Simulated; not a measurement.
# Calculated records

**Tl2PtC2 (built on the sites of a database entry of Na2PdC2): relaxing the cell for a phonon run**

The structure is trigonal, space group P-3m1 (No. 164). Conventional cell: a = 4.907 Å, b = 4.907 Å, c = 5.210 Å, α = 90.00°, β = 90.00°, γ = 120.00°. Tl has 3 C at 2.98 Å and 3 Pt at 3.02 Å nearest. Nearest to Pt lie 2 C at 1.97 Å and 6 Tl at 3.02 Å. C has 1 C at 1.27 Å and 1 Pt at 1.97 Å nearest. Farther neighbours are not listed.

```xyz
5
Lattice="4.9068 0.0000 0.0000 -2.4534 4.2495 0.0000 0.0000 0.0000 5.2095" Properties=species:S:1:pos:R:3 pbc="T T T"
Tl    0.0000    2.8330    4.1500
Tl    2.4534    1.4165    1.0596
Pt    0.0000    0.0000    0.0000
C     0.0000    0.0000    3.2395
C     0.0000    0.0000    1.9700
```

```yaml
method: DFT PBEsol, scalar-relativistic, plane waves, PAW
program: unnamed code
settings_of_one_run: cutoff 420 eV, 10×10×6 k-mesh, Methfessel-Paxton occupations, smearing width 0.15 eV
cost: 4 runs, 22 s in all on 8 threads of Arm Neoverse V2, shared host (the runs of this entry)
notes: The structure was built from a prototype and need not be the compound’s stable phase. Spin-orbit coupling is left out, which can matter for the heavy elements here. The starting cell was built on a prototype and not taken from a measurement, so the phase need not exist.
space_group_after_relaxation_within_0p01_a: P-3m1
lattice_constant_a: 4.907 Å
lattice_constant_b: 4.907 Å
lattice_constant_c: 5.210 Å
volume_per_atom: 21.7 Å³
```

The largest force component left is 0.41 meV/Å and the pressure is 0.000 GPa, within the tolerances set. The cell now holds 21.73 Å³/atom. The relaxation keeps the symmetry of its start, so it says nothing on stability against lower symmetry.

[Logs are printed without paths, hosts, clocks, repeated set-up lines and the standing remarks that a program may print on its own settings, such as how far it seeks lower states.]

[Hosts, paths, dates, database ids (printed as entryN), source tags and the programs' standing remarks are cut or masked in the printed files.]
